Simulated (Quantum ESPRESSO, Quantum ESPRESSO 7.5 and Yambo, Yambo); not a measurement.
**Converging GW for P (buckled honeycomb monolayer) in Yambo**

What does each rung of G0W0 on P (buckled honeycomb monolayer) buy?

Main program and level: Quantum ESPRESSO 7.5 and Yambo 5.3.0; PBE and many-body steps on it, plane waves.

### 1. The starting structure

The cell holds 2 atoms: 2 P. Cell: a = 3.283 Å, b = 3.283 Å, c = 14.000 Å, α = 90.0°, β = 90.0°, γ = 120.0°. Vacuum lies along c.

The structure was relaxed with PBE. The runs that relaxed it are not among those shown.

### 2. Empty states on the mesh, 12×12×1 mesh, 178 bands

This step: Quantum ESPRESSO 7.5; DFT, PBE, plane waves, norm-conserving pseudopotentials.

The sums over transitions need many empty states on a uniform mesh; this step solves for them.

Contents of pw.in:

```
&control
  calculation = 'nscf'
  prefix = 'x'
  outdir = 'o'
  pseudo_dir = 'pseudo'
/
&system
  ibrav = 0
  nat = 2
  ntyp = 1
  ecutwfc = 36.0
  nbnd = 178
  force_symmorphic = .true.
/
&electrons
  conv_thr = 1e-9
  electron_maxstep = 80
  diago_full_acc = .true.
  diago_thr_init = 5e-6
/
ATOMIC_SPECIES
  P 30.974 P.upf
CELL_PARAMETERS angstrom
  3.2833266790 -0.0000000003 0.0000000000
  -1.6416633393 2.8434443131 0.0000000000
  0.0000000000 0.0000000000 14.0000000000
ATOMIC_POSITIONS crystal
  P 0.3333333333 0.6666666667 0.4556478465
  P 0.6666666667 0.3333333333 0.5443521535
K_POINTS automatic
  12 12 1 0 0 0
```

Launch:

```console
OMP_NUM_THREADS=1 mpirun -n 4 pw.x -nk 4 -in pw.in > pw.out
```

The log of the run:

```text
Program PWSCF v.7.5 starts

     This program is part of the open-source Quantum ESPRESSO suite
     for quantum simulation of materials; please cite
         "P. Giannozzi et al., J. Phys.:Condens. Matter 21 395502 (2009);
         "P. Giannozzi et al., J. Phys.:Condens. Matter 29 465901 (2017);
         "P. Giannozzi et al., J. Chem. Phys. 152 154105 (2020);
     in publications or presentations arising from this work. More details at

     Atomic positions and unit cell read from directory:
     o/x.save/

     Message from routine setup:
[...]
k = 0.0000 0.1925 0.0000 (  3196 PWs)   bands (ev):

[...]
33.7799  34.1277  34.9654  34.9812  35.2625  35.5868  36.6009  36.8966
     [... 11 further rows ...]
    65.9111  66.1177  66.2742  66.7346  67.4827  67.5311  67.7990  67.9885
    68.0125  68.3442

          k = 0.0000 0.2887 0.0000 (  3204 PWs)   bands (ev):

     [... further k-points ...]

     highest occupied, lowest unoccupied level (ev):    -2.5432   -0.6130

     XML data file, pseudopotentials, collected wavefunctions

=------------------------------------------------------------------------------=
   JOB DONE.
=------------------------------------------------------------------------------=
```

The job ended after 31 s (4 MPI ranks of Arm Neoverse V1, shared host; peak memory 0.39 GiB; 2.1 min of CPU time).

This step gave:

```
gap                                                           : 1.930 eV
k of the valence top                                          : 0.1667, 0.1667, 0
k of the conduction bottom                                    : 0, 0.3333, 0
least direct gap                                              : 2.197 eV
k points computed                                             : 19
lowest point of the top converged band, above the valence top : 68.6231 eV
```

On this mesh the gap is 1.930 eV.

The density comes from a self-consistent run that is not shown.

### 3. Conversion and set-up

This step: Yambo 5.3.0; conversion and set-up on PBE, plane waves, norm-conserving pseudopotentials.

The states are converted to the many-body program's format and the q mesh is built.

Launch:

```console
(cd o/x.save; p2y > p2y.log; mv SAVE ../..); yambo > setup.log
```

The log of the run:

```text
 Yambo, version 5.3.0

 [02] CORE Variables Setup
 =========================

  [02.01] Unit cells
  ==================

  Cell kind             :  HCP
  Atoms in the cell     :  P
  number of P  atoms    :  2

  List of atomic masses
  Mass of P     :  30.97400

  List of atomic coordinates    : [cc]
  P1       : -0.58266E-10   3.5822       12.055      order 1
  P2       :   3.10229   1.79111  14.40147  order 2

  Alat factors          :   6.20459   5.37333  26.45617 [a.u.]
  Direct lattice volume :  882.0302 [a.u.]
  Direct lattice vectors:  A[ 1 ]  A[ 2 ]  A[ 3 ]
[...]
rlu = crystal or reduced units; cc = cartesian coordinates; iku = interal k-units

 Q [ 1]         [rlu]:  0.000000  0.000000  0.000000
 Q [ 2]         [rlu]: -0.10662E-16  0.83333E-01   0.0000
 Q [ 3]         [rlu]: -0.21324E-16  0.16667       0.0000
[...]
Q [ 8]         [rlu]:  0.083333  0.083333  0.000000
 Q [ 9]         [rlu]:  0.083333  0.166667  0.000000
 Q [10]         [rlu]:  0.083333  0.250000  0.000000
     [... 7 further rows ...]
 Q [18]         [rlu]:  0.250000  0.333333  0.000000
 Q [19]         [rlu]:  0.333333  0.333333  0.000000

  [03.01] X indexes
  =================

   [03.01.01] Sigma indexes
   ========================

 [06] Game Over & Game summary
```

### 4. 40 bands, 95.2 eV

Now the one-shot GW correction: screening in the RPA, then the self-energy of the levels asked for.

This step: G0W0 on PBE, plane waves, norm-conserving pseudopotentials.

Contents of gw1.in:

```
HF_and_locXC
gw0
dyson
ppa
em1d
rim_cut
rim_w
RandQpts= 3000000
RandGvec= 100 RL
CUTGeo= "slab z"
RandGvecW= 9 RL
EXXRLvcs= 36 Ry
VXCRLvcs= 144 Ry
Chimod= "HARTREE"
% BndsRnXp
 1 | 40 |
%
NGsBlkXp= 7 Ry
% LongDrXp
 1 | 1 | 0 |
%
% GbndRnge
 1 | 40 |
%
DysSolver= "n"
ExtendOut
PPAPntXp= 27.21138 eV
% QPkrange
 13 | 13 | 4 | 7 |
 5 | 5 | 4 | 7 |
 1 | 1 | 4 | 7 |
%
```

Launch:

```console
OMP_NUM_THREADS=1 mpirun -n 4 yambo -F gw1.in -J gw1 -C gw1 > gw1.log
```

The log of the run:

```text
 Yambo, version 5.3.0

 [02] CORE Variables Setup
 =========================

  [... cell, symmetries and grids as in the set-up ...]

  [02.05] Energies & Occupations
  ==============================

  [X] === General ===
  [X] Electronic Temperature                        :  0.000000  0.000000 [eV K]
  [X] Bosonic    Temperature                        :  0.000000  0.000000 [eV K]
  [X] Finite Temperature mode                       : no
  [X] El. density                                   :  0.76509E+23 [cm-3]
  [X] Fermi Level                                   : -2.543191 [eV]

  [X] === Gaps and Widths ===
  [X] Conduction Band Min                           :  1.930210 [eV]
  [X] Valence Band Max                              :  0.000000 [eV]
  [X] Filled Bands                                  :   5
  [X] Empty Bands                                   :    6  178
  [X] Direct Gap                                    :  2.196881 [eV]
  [X] Direct Gap localized at k                     :   5
  [X] Indirect Gap                                  :  1.930210 [eV]
  [X] Indirect Gap between kpts                     :  13   5
  [X] Last valence band width                       :  1.723061 [eV]
  [X] 1st conduction band width                     :  1.801183 [eV]

 [03] Transferred momenta grid and indexing
 ==========================================

 IBZ Q-points                                      :  19
 BZ  Q-points                                      :  144

 K/Q-points units:
 rlu = crystal or reduced units; cc = cartesian coordinates; iku = interal k-units

 Q [ 1]         [rlu]:  0.000000  0.000000  0.000000
 Q [ 2]         [rlu]: -0.10662E-16  0.83333E-01   0.0000
 Q [ 3]         [rlu]: -0.21324E-16  0.16667       0.0000
 Q [ 4]         [rlu]: -0.31986E-16  0.25000       0.0000
 Q [ 5]         [rlu]: -0.42648E-16  0.33333       0.0000
 Q [ 6]         [rlu]: -0.53310E-16  0.41667       0.0000
 Q [ 7]         [rlu]:  0.63972E-16 -0.50000       0.0000
 Q [ 8]         [rlu]:  0.083333  0.083333  0.000000
 Q [ 9]         [rlu]:  0.083333  0.166667  0.000000
 Q [10]         [rlu]:  0.083333  0.250000  0.000000
     [... 7 further rows ...]
 Q [18]         [rlu]:  0.250000  0.333333  0.000000
 Q [19]         [rlu]:  0.333333  0.333333  0.000000

 [04] Coloumb potential Random Integration (RIM)
 ===============================================

 Performing RIM of v_slab

  [04.01] RIM initialization
  ==========================

  * Diagonal components only detected *

  8 x (sBL volume)        :  0.015624 [a.u.]
  sBZ random points       :  3000000
  Points outside the sBZ  :  24000829
  RL volume               :  0.281226 [a.u.]
  Integrated volume       :  0.281217 [a.u.]

  [04.02] RIM integrals
  =====================

  Gamma point sphere radius             :  0.022880 [a.u.]
  Points outside the sphere             :  2398884
  [Int_sBZ(q=0) 1/q^2]*(Vol_sBZ)^(-1/3) =:  6.884856
                                 should be <:  7.795600

  Summary of Coulomb integrals for non-metallic bands |Q|[au] RIM/Bare

  Q [1] 0.100000E-4 0.883172 * Q [2] 0.097444 0.776662
  Q [8] 0.168778 0.920571 * Q [3] 0.194888 0.947118
  Q [9] 0.257813 0.982746 * Q [4] 0.292332 0.992083
  Q [13] 0.337556 0.998876 * Q [10] 0.351339 1.000084
  Q [5] 0.389776 1.002292 * Q [14] 0.424748 1.003307
  Q [11] 0.446544 1.003588 * Q [6] 0.487220 1.003754
  Q [17] 0.506334 1.003765 * Q [15] 0.515625 1.003721
  Q [12] 0.542545 1.003585 * Q [7] 0.584664 1.003414
  Q [18] 0.592729 1.003276 * Q [16] 0.608537 1.003154
  Q [19] 0.675112 1.002701
  Non-periodic chartesian directions : none
  Optical renormalization            :  26.45617 [au]
  Polarizability dimension           : length

 [05] Coloumb potential CutOffslab
 =================================

 Cut directionsZ
 Slab Cutoff:Z
 Symmetry test passed : yes

 [WARNING] [Xp] User bands 1-40 break level degeneracy

 [06] Dipoles
 ============

  [06.01] Setup: observables and procedures
  =========================================

[...]
[xc] LIBXC used to calculate xc functional
  PP Number of Atomic Species                      :  1
  NLCC RL compoments                               :  25727
  PP Number of Atomic Species                      :  1
  NLCC RL compoments                               :  25727

 [xc] E_xc :  -3.333626 [Ha]
      E_xc :  -6.667252 [Ry]

  Local XC kind (lXC) : Perdew, Burke & Ernzerhof(X)+Perdew, Burke & Ernzerhof(C)
  Non-Local XC kind (nlXC) : Hartree-Fock

  Corrections @ K [1] :  [eV]
 <4|nlXC|4> = -14.45551 -0.35360E-17 <4|lXC|4> = -12.79541 -0.27984E-28
 <5|nlXC|5> = -14.45551 -0.40378E-17 <5|lXC|5> = -12.79541  0.94408E-16
 <6|nlXC|6> = -7.090604  0.51989E-18 <6|lXC|6> = -11.92299  0.37763E-15
 <7|nlXC|7> = -6.990604  0.12434E-17 <7|lXC|7> = -11.78615 -0.18882E-15

  Corrections @ K [5] :  [eV]
 <4|nlXC|4> = -14.80278 -0.10340E-16 <4|lXC|4> = -12.38721 -0.47204E-15
 <5|nlXC|5> = -13.57681  0.46233E-18 <5|lXC|5> = -11.30253 -0.23602E-15
[...]
Corrections @ K [13] :  [eV]
[...]
<5|nlXC|5> = -13.33632 -0.11009E-16 <5|lXC|5> = -11.02989  0.94408E-16
 <6|nlXC|6> = -6.351552  0.97374E-18 <6|lXC|6> = -10.55221  0.47204E-16
 <7|nlXC|7> = -6.410026 -0.68154E-19 <7|lXC|7> = -11.25558 -0.28323E-15

 [09] Dyson equation: Newton solver
 ==================================

  [09.01] RIM-W interpolation
  ===========================

  [WARNING] RIM-W works only for 2D semiconductors with slab cutoff
  Found compatible q grid: 2D
  q_min[ 1 ]:  0.83333E-01  0.13872E-11   0.0000     [rlu]
   0.083333  0.041667  0.000000 [iku]
  q_min[ 2 ]:  0.10662E-16  0.83333E-01   0.0000     [rlu]
   0.87922E-11  0.83333E-01   0.0000     [iku]
  G-vectors :   9
  G-vectors loaded:   63
  Number of interpolated frequencies:  2

  Evaluating coefficients q = 0
  Evaluating coefficients q = 0

  [09.02] RIM-W integrals
  =======================

  8 x (sBL volume)        :  0.015624 [a.u.]
  sBZ random points       :  3000000
  Points outside the sBZ  :  24000829
  RL volume               :  0.281226 [a.u.]
  Integrated volume       :  0.281217 [a.u.]

  [09.03] RIM integrals
  =====================

  Comparison between head Wc = W - v averages: < Wc > [au] RIM-W/RIM

   < -Wc [Q = 1] > 0.161412E-1 0.183931E-4 * < -Wc [Q = 2] > 0.004498 0.004433
   < -Wc [Q = 3] > 0.001147 0.001136 * < -Wc [Q = 4] > 0.444876E-3 0.441247E-3
   < -Wc [Q = 5] > 0.215269E-3 0.213981E-3 * < -Wc [Q = 6] > 0.119733E-3 0.119198E-3
   < -Wc [Q = 7] > 0.729575E-4 0.727160E-4 * < -Wc [Q = 8] > 0.001570 0.001553
   < -Wc [Q = 9] > 0.605797E-3 0.600886E-3 * < -Wc [Q = 10] > 0.282738E-3 0.281073E-3
   < -Wc [Q = 11] > 0.152098E-3 0.151460E-3 * < -Wc [Q = 12] > 0.902604E-4 0.899957E-4
   < -Wc [Q = 13] > 0.314739E-3 0.313003E-3 * < -Wc [Q = 14] > 0.175372E-3 0.174733E-3
   < -Wc [Q = 15] > 0.105002E-3 0.104755E-3 * < -Wc [Q = 16] > 0.664803E-4 0.663819E-4
   < -Wc [Q = 17] > 0.110911E-3 0.110668E-3 * < -Wc [Q = 18] > 0.721215E-4 0.720225E-4
   < -Wc [Q = 19] > 0.496426E-4 0.495846E-4

  Comparison between head Wc = W - v averages: < Wc > [au] RIM-W/RIM

   < -Wc [G = 1,G`=0] > 0.161412E-1 0.183931E-4 * < -Wc [G = 2,G`=0] >-0.660595E-3  0.00000
   < -Wc [G = 3,G`=0] >-0.660585E-3  0.00000 * < -Wc [G = 4,G`=0] > 0.127054E-4  0.00000
   < -Wc [G = 5,G`=0] > 0.127044E-4  0.00000 * < -Wc [G = 6,G`=0] > 0.174625E-4  0.00000
   < -Wc [G = 7,G`=0] > 0.174652E-4  0.00000 * < -Wc [G = 8,G`=0] >-0.325336E-5  0.00000
   < -Wc [G = 9,G`=0] >-0.325352E-5  0.00000

 [10] G0W0 (W PPA)
 =================

 [  GW  ] Bands range     :    1   40
 [GW/PPA] G damping       :  0.100000 [eV]

 QP @ state[ 1 ] K range:  1  1
 QP @ state[ 1 ] b range:   4   7
 QP @ state[ 2 ] K range:   5   5
 QP @ state[ 2 ] b range:   4   7
 QP @ state[ 3 ] K range:  13  13
 QP @ state[ 3 ] b range:   4   7

  Sc/G bands                                       :    1   40
  Sc/G damping                                     :  0.100000 ev
  Sc bands terminator                              : no
  Sx RL components                                 :   3189

  QP @ state[ 1 ] K range                          :  1  1
  QP @ state[ 1 ] b range                          :   4   7
  QP @ state[ 2 ] K range                          :   5   5
  QP @ state[ 2 ] b range                          :   4   7
  QP @ state[ 3 ] K range                          :  13  13
  QP @ state[ 3 ] b range                          :   4   7
  GF energies kind                                 : Perdew, Burke & Ernzerhof(X)+Perdew, Burke & Ernzerhof(C)
  GF WF`s kind                                     : Perdew, Burke & Ernzerhof(X)+Perdew, Burke & Ernzerhof(C)
  Xs energies kind                                 : Perdew, Burke & Ernzerhof(X)+Perdew, Burke & Ernzerhof(C)
  Xs WF`s kind                                     : Perdew, Burke & Ernzerhof(X)+Perdew, Burke & Ernzerhof(C)

 [14] Game Over & Game summary
```

Numbers from this step:

```yaml
g0w0_gap_on_the_points_computed: 3.297 eV
starting_gap_on_the_mesh: 1.930 eV
k_of_the_valence_top: 0, 0, 0
k_of_the_conduction_bottom: 0, 0.3333, 0
least_direct_g0w0_gap_on_the_computed_points: 3.732 eV
z_at_the_valence_top: 0.7625
z_at_the_conduction_bottom: 0.7726
```

The gap on the mesh goes from 1.93 eV to 3.30 eV, a correction of +1.37 eV.

(Part 1 of 2 ends here.)

[Paths, hosts, dates, memory and timing lines, banners, echoed tables and standing remarks are left out of the program output.]

[Logs are printed without paths, hosts, clocks, repeated set-up lines and the standing remarks that a program may print on its own settings, such as how far it seeks lower states.]

[Runs of the session that timed out or met a known fault of the program may be left out.]

[Hosts, paths, dates, database ids (printed as entryN), source tags and the programs' standing remarks are cut or masked in the printed files.]
